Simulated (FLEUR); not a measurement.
# KNiF3: which magnetic order is lowest

Wanted: the moments of KNiF3 and the energy of each order that was tried.

Main program and level: FLEUR MaX-R8.1; PBEsol with U = 6 eV on Ni d; all-electron FLAPW, Dirac cores, scalar-relativistic bands.

The database entry behind the starting cell differs from later determinations by our own check (about 0.35 % short), so it need not match the best structure at ambient conditions.

### Step 1. Set-up

The structure is cubic, space group Pm-3m (No. 221). Conventional cell: a = 4.000 Å, b = 4.000 Å, c = 4.000 Å, α = 90.00°, β = 90.00°, γ = 90.00°. Nearest to K lie 12 F at 2.83 Å. Nearest to Ni lie 6 F at 2.00 Å. Nearest to F lie 2 Ni at 2.00 Å and 4 K at 2.83 Å. Farther neighbours and most contacts between anions are not listed.

As a file:

```
K Ni F
1.0
     4.00000    0.00000    0.00000
     0.00000    4.00000    0.00000
     0.00000    0.00000    4.00000
K Ni F
1 1 3
Direct
  0.00000 0.00000 0.00000
  0.50000 0.50000 0.50000
  0.50000 0.50000 0.00000
  0.00000 0.50000 0.50000
  0.50000 0.00000 0.50000
```

### Step 2. Start 1: ferro +

The parallel start comes first: it shows whether parallel moments hold. A Hubbard U acts on the open shell, since semilocal functionals spread its electrons too much.

inpgen writes inp.xml from crystal.txt; cutoffs, mixing, functional, smearing and local orbitals are then set in the file. The k list default-1 (kpts.xml, not shown) is a Γ-centred 6×6×6 mesh; where the ranks do not divide the number of points, some are split in two of half the weight.

File inp.xml:

```
<?xml version="1.0" encoding="UTF-8" standalone="no"?>
<fleurInput fleurInputVersion="0.39">
   <comment>
      KNiF3
   </comment>
   <calculationSetup>
      <cutoffs Kmax="4.4" Gmax="13.2" GmaxXC="13.2" numbands="0"/>
      <scfLoop itmax="130" minDistance="0.0001" maxIterBroyd="15" imix="Anderson" alpha="0.05" precondParam="0.0" spinf="2.0" sdNocoIR="T"/>
      <coreElectrons ctail="T" frcor="F" kcrel="0" coretail_lmax="0"/>
      <xcFunctional name="PBEs" relativisticCorrections="F"/>
      <magnetism jspins="2"/>
      <soc l_soc="F" theta="0.0" phi="0.0" spav="F"/>
      <expertModes spex="0" secvar="F"/>
      <geometryOptimization l_f="F" forcealpha="1.0" forcemix="BFGS" epsdisp="0.00001" epsforce="0.00001"/>
      <ldaU l_linMix="F" mixParam="0.05" spinf="1.0"/>
   </calculationSetup>
   <cell>
      <bzIntegration valenceElectrons="48.0" mode="hist" fermiSmearingEnergy="0.00183747">
         <kPointListSelection listName="default-1"/>
         <xi:include xmlns:xi="http://www.w3.org/2001/XInclude" href="kpts.xml"> </xi:include>
      </bzIntegration>
      <xi:include xmlns:xi="http://www.w3.org/2001/XInclude" href="sym.xml"> </xi:include>
      <bulkLattice scale="1.0">
         <bravaisMatrix>
            <row-1>    7.5589044983999996     0.0000000000000000     0.0000000000000000</row-1>
            <row-2>    0.0000000000000000     7.5589044983999996     0.0000000000000000</row-2>
            <row-3>    0.0000000000000000     0.0000000000000000     7.5589044983999996</row-3>
         </bravaisMatrix>
      </bulkLattice>
   </cell>
   <atomSpecies>
      <species name="Potassium (K)" element="K" atomicNumber="19">
         <mtSphere radius="2.8" gridPoints="925" logIncrement="0.013"/>
         <atomicCutoffs lmax="10" lnonsphr="8"/>
         <electronConfig flipSpins="F">
            <coreConfig>(1s1/2) (2s1/2) (2p1/2) (2p3/2)</coreConfig>
            <valenceConfig>(3s1/2) (3p1/2) (3p3/2) (4s1/2)</valenceConfig>
            <stateOccupation state="(4s1/2)" spinUp="0.500000" spinDown="0.500000"/>
         </electronConfig>
         <energyParameters s="4" p="4" d="3" f="4"/>
         <lo type="SCLO" l="0" n="3" eDeriv="0"/>
         <lo type="SCLO" l="1" n="3" eDeriv="0"/>
      </species>
      <species name="Nickel (Ni2.002" element="Ni" atomicNumber="28">
         <mtSphere radius="2.35" gridPoints="777" logIncrement="0.016"/>
         <atomicCutoffs lmax="8" lnonsphr="6"/>
         <electronConfig flipSpins="F">
            <coreConfig>(1s1/2) (2s1/2) (2p1/2) (2p3/2)</coreConfig>
            <valenceConfig>(3s1/2) (3p1/2) (3p3/2) (4s1/2) (3d3/2) (3d5/2)</valenceConfig>
            <stateOccupation state="(3d3/2)" spinUp="2.0" spinDown="1.2"/>
            <stateOccupation state="(3d5/2)" spinUp="3.0" spinDown="1.8"/>
         </electronConfig>
         <energyParameters s="4" p="4" d="3" f="4"/>
         <ldaU l="2" U="6.0" J="0.0" l_amf="F"/>
         <lo type="SCLO" l="0" n="3" eDeriv="0"/>
         <lo type="SCLO" l="1" n="3" eDeriv="0"/>
      </species>
      <species name="Fluorine (F)" element="F" atomicNumber="9">
         <mtSphere radius="1.33" gridPoints="441" logIncrement="0.024"/>
         <atomicCutoffs lmax="6" lnonsphr="4"/>
         <electronConfig flipSpins="F">
            <coreConfig>(1s1/2)</coreConfig>
            <valenceConfig>(2s1/2) (2p1/2) (2p3/2)</valenceConfig>
            <stateOccupation state="(2p1/2)" spinUp="0.833333" spinDown="0.833333"/>
            <stateOccupation state="(2p3/2)" spinUp="1.666667" spinDown="1.666667"/>
         </electronConfig>
         <energyParameters s="2" p="2" d="3" f="4"/>
      </species>
   </atomSpecies>
   <atomGroups>
      <atomGroup species="Potassium (K)">
         <relPos label="                   1">.0000000000 .0000000000 .0000000000</relPos>
         <force calculate="T" relaxXYZ="TTT"/>
      </atomGroup>
      <atomGroup species="Nickel (Ni2.002">
         <relPos label="                   2">1.000/2.000 1.000/2.000 1.000/2.000</relPos>
         <force calculate="T" relaxXYZ="TTT"/>
      </atomGroup>
      <atomGroup species="Fluorine (F)">
         <relPos label="                   3">1.000/2.000 1.000/2.000 .0000000000</relPos>
         <relPos label="                   4">.0000000000 1.000/2.000 1.000/2.000</relPos>
         <relPos label="                   5">1.000/2.000 .0000000000 1.000/2.000</relPos>
         <force calculate="T" relaxXYZ="TTT"/>
      </atomGroup>
   </atomGroups>
   <output dos="F" band="F" slice="F">
      <bandDOS minEnergy="-.5*Htr" maxEnergy="0.5*Htr" sigma="0.015" storeEVData="T"/>
      <plotting iplot="0" polar="F">
         <plot TwoD="T" vec1="  1.0  0.0  0.0" vec2="  0.0  1.0  0.0" vec3="  0.0  0.0  1.0" zero="  0.0  0.0  0.0" file="plot"/>
      </plotting>
      <moessbauerParams electricFieldGradient="F" isomerShift="F" coreHyperfine="F" valenceHyperfine="F"/>
   </output>
</fleurInput>
```

File crystal.txt:

```
KNiF3
&input film=F cartesian=F /
4.00000000000  0.00000000000  0.00000000000
0.00000000000  4.00000000000  0.00000000000
0.00000000000  0.00000000000  4.00000000000
1.8897261246
1.0 1.0 1.0

5
19 0.00000000000  0.00000000000  0.00000000000
28 0.50000000000  0.50000000000  0.50000000000 : 2.002
9 0.50000000000  0.50000000000  0.00000000000
9 0.00000000000  0.50000000000  0.50000000000
9 0.50000000000  0.00000000000  0.50000000000

&kpt div1=6 div2=6 div3=6 gamma=T /
```

The run is started by

```bash
$ OMP_NUM_THREADS=1 inpgen -f crystal.txt > inpgen.log  # inp.xml is then edited as shown
$ OMP_NUM_THREADS=1 mpirun -n 4 fleur_MPI > fleur.log
```

Output:

```text
Welcome to FLEUR        (www.flapw.de)
      MaX-Release 8.1          (www.max-centre.eu)

 ========== k-point set info ==========
 Selected k-point list: default-1
 k-point list type: mesh
 6 x 6 x 6
 Number of k points: 20

 ------------Calculation Setup---------------------------
 Number of MPI-tasks      :            4
 Number of PE/node        :            4
 Number of OMP-threads    :            1
 k-points in parallel     :            4
 pe's per k-point         :            1
 No of k-point loops      :            5
 Eigenvalue solver        :       lapack
 Number of basis functions:          662
 Approximate size of matrices (H+S) per k-point:         0.007 GB
 --------------------------------------------------------
 no density matrix found ... skipping LDA+U
 Reset of history
 Iteration:     1   Distance:      19.40036839 me/bohr^3
 Iteration:     2   Distance:      22.30558065 me/bohr^3
 Iteration:     3   Distance:      20.86119578 me/bohr^3
 Iteration:     4   Distance:      12.14781981 me/bohr^3
 Iteration:     5   Distance:       4.45678894 me/bohr^3
 Iteration:     6   Distance:       2.35654929 me/bohr^3
 Iteration:     7   Distance:       0.99931861 me/bohr^3
 Iteration:     8   Distance:       0.48602010 me/bohr^3
 Iteration:     9   Distance:       0.10189267 me/bohr^3
 Iteration:    10   Distance:       0.05671628 me/bohr^3
 Iteration:    11   Distance:       0.02271758 me/bohr^3
 Iteration:    12   Distance:       0.02051933 me/bohr^3
 Iteration:    13   Distance:       0.00284969 me/bohr^3
 Iteration:    14   Distance:       0.00035584 me/bohr^3
 Iteration:    15   Distance:       0.00026475 me/bohr^3
 Iteration:    16   Distance:       0.00003549 me/bohr^3

 ********************************************************************
 Run finished successfully
 Stop message:
   all done
 ********************************************************************

--- out.xml (last complete iteration) ---
<iteration numberForCurrentRun="   16" overallNumber="   16">
         [... left out ...]
         <bandgap value="4.2823942038" units="eV"/>
         <sumValenceSingleParticleEnergies value="-20.6129736191" units="Htr"/>
         <FermiEnergy value="0.2491208503" units="Htr"/>
         <valenceDensity>
            <mtCharges spin="1">
               <mtCharge atomType="1" total="3.9904759" s="1.0077235" p="2.9313616" d="0.0383515" f="0.0090345"/>
               <mtCharge atomType="2" total="9.3887031" s="1.1517357" p="3.1909122" d="4.9753529" f="0.0468771"/>
               <mtCharge atomType="3" total="2.7173245" s="0.7734254" p="1.9424547" d="0.0012034" f="0.0001954"/>
            </mtCharges>
            <mtCharges spin="2">
               <mtCharge atomType="1" total="3.9913333" s="1.0078508" p="2.9315085" d="0.0387881" f="0.0091555"/>
               <mtCharge atomType="2" total="7.5337559" s="1.1393497" p="3.1792948" d="3.1466248" f="0.0457190"/>
               <mtCharge atomType="3" total="2.6736033" s="0.7688416" p="1.9038695" d="0.0007115" f="0.0001467"/>
            </mtCharges>
            <spinDependentCharge spin="1" total="25.0000000" interstitial="3.4688476" mtSpheres="21.5311524"/>
            <spinDependentCharge spin="2" total="23.0000000" interstitial="3.4541010" mtSpheres="19.5458990"/>
            <totalCharge value="48.0000000000"/>
         </valenceDensity>
         [... left out ...]
         <allElectronCharges>
            <spinDependentCharge spin="1" total="38.0000000" interstitial="3.4688473" mtSpheres="34.5311527"/>
            <spinDependentCharge spin="2" total="36.0000000" interstitial="3.4541007" mtSpheres="32.5458993"/>
            <totalCharge value="73.9999999953"/>
         </allElectronCharges>
         <magneticMomentsInMTSpheres units="muBohr">
            <globalMagMoment atomType="1" vec="0.00000   0.00000  -0.00086"/>
            <localMagMoment atomType="1" vec="0.00000   0.00000  -0.00086"/>
            <globalMagMoment atomType="2" vec="0.00000   0.00000   1.85495"/>
            <localMagMoment atomType="2" vec="0.00000   0.00000   1.85495"/>
            <globalMagMoment atomType="3" vec="0.00000   0.00000   0.04372"/>
            <localMagMoment atomType="3" vec="0.00000   0.00000   0.04372"/>
         </magneticMomentsInMTSpheres>
         <moessbauerParams unitsHFF="kG" unitsIS="e/bohr^3" unitsEFG="Htr/bohr^2">
         </moessbauerParams>
         <totalEnergy value="    -2419.7109020072" units="Htr">
            <sumOfEigenvalues value="    -1358.1596826872">
               <coreElectrons value="-1337.5467090681"/>
               <valenceElectrons value="-20.6129736191"/>
            </sumOfEigenvalues>
            <densityCoulombPotentialIntegral value="-3640.5132072746"/>
            <densityEffectivePotentialIntegral value="-3804.2405869766"/>
            <chargeDenXCDenIntegral value="-125.2453726449"/>
            <FockExchangeEnergyValence value="0.0000000000"/>
            <FockExchangeEnergyCore value="0.0000000000"/>
            <atomTypeDependentContributions atomType="1">
               <electronNucleiInteractionDifferentMTs value="714.2189906020"/>
               <MadelungTerm value="-7.4402665806"/>
            </atomTypeDependentContributions>
            <atomTypeDependentContributions atomType="2">
               <electronNucleiInteractionDifferentMTs value="1822.6294731575"/>
               <MadelungTerm value="-11.1864020977"/>
            </atomTypeDependentContributions>
            <atomTypeDependentContributions atomType="3">
               <electronNucleiInteractionDifferentMTs value="346.1537902337"/>
               <MadelungTerm value="-19.5228427852"/>
            </atomTypeDependentContributions>
            <dftUCorrection value="-0.8619354423"/>
            <tkbTimesEntropy value="0.0000000000"/>
            <freeEnergy value="-2419.7109020072"/>
            <extrapolationTo0K value="-2419.7109020072"/>
         </totalEnergy>
         <ldaUDensityMatrix>
            <densityMatrixFor spin="1" atomType="2" uIndex="1" l="2" U="6.00000000" J="0.00000000">
               (+0.99950,+0.00000) (+0.00000,+0.00000) (+0.00000,+0.00000) (+0.00000,+0.00000) (+0.02217,+0.00000)
               (+0.00000,+0.00000) (+0.97734,+0.00000) (+0.00000,+0.00000) (+0.00000,+0.00000) (+0.00000,+0.00000)
               (+0.00000,+0.00000) (+0.00000,+0.00000) (+1.02167,+0.00000) (+0.00000,+0.00000) (+0.00000,+0.00000)
               (+0.00000,+0.00000) (+0.00000,+0.00000) (+0.00000,+0.00000) (+0.97734,+0.00000) (+0.00000,+0.00000)
               (+0.02217,+0.00000) (+0.00000,+0.00000) (+0.00000,+0.00000) (+0.00000,+0.00000) (+0.99950,+0.00000)
            </densityMatrixFor>
            <densityMatrixFor spin="2" atomType="2" uIndex="1" l="2" U="6.00000000" J="0.00000000">
               (+0.54346,+0.00000) (+0.00000,+0.00000) (+0.00000,+0.00000) (+0.00000,+0.00000) (-0.42932,+0.00000)
               (+0.00000,+0.00000) (+0.97278,+0.00000) (+0.00000,+0.00000) (+0.00000,+0.00000) (+0.00000,+0.00000)
               (+0.00000,+0.00000) (+0.00000,+0.00000) (+0.11414,+0.00000) (+0.00000,+0.00000) (+0.00000,+0.00000)
               (+0.00000,+0.00000) (+0.00000,+0.00000) (+0.00000,+0.00000) (+0.97278,+0.00000) (+0.00000,+0.00000)
               (-0.42932,+0.00000) (+0.00000,+0.00000) (+0.00000,+0.00000) (+0.00000,+0.00000) (+0.54346,+0.00000)
            </densityMatrixFor>
         </ldaUDensityMatrix>
         <ldaUDensityMatrixConvergence>
            <distance spin="1" distance="0.000000"/>
            <distance spin="2" distance="0.000000"/>
         </ldaUDensityMatrixConvergence>
         <densityConvergence units="me/bohr^3">
            <chargeDensity spin="1" distance="0.0000306192"/>
            <chargeDensity spin="2" distance="0.0000143533"/>
            <overallChargeDensity distance="0.0000320554"/>
            <spinDensity distance="0.0000354902"/>
         </densityConvergence>
      </iteration>
```

The job ended after 28 s (4 MPI ranks of Intel Xeon Platinum 8488C (Sapphire Rapids), shared host; peak memory 0.33 GiB).

Spin moment in the muffin-tin sphere by atom:

| atom | spin moment in the muffin-tin sphere (μB) |
| --- | --- |
| K1 | 0.00 |
| Ni2 | 1.85 |
| F3 | 0.04 |
| F4 | 0.04 |
| F5 | 0.04 |

Read from the output:

- free energy: -65843.6880 eV
- program's band gap on this mesh (in a metal only a level spacing): 4.282 eV
- magnetization: 2 μB
- final state: ferromagnetic

After 16 cycles the largest moment stands at 1.85 μB.

[end of part 1 of 2]

[Logs and program files are shortened in this print: banners, set-up blocks, solver, clock and traceback lines can be left out without a mark of their own.]

[Logs are printed without paths, hosts, clocks, repeated set-up lines and the standing remarks that a program may print on its own settings, such as how far it seeks lower states.]

[Hosts, paths, dates, database ids (printed as entryN), source tags and the programs' standing remarks are cut or masked in the printed files.]

[Where a cell is said to come from a database of computed structures, the database is the Materials Project.]
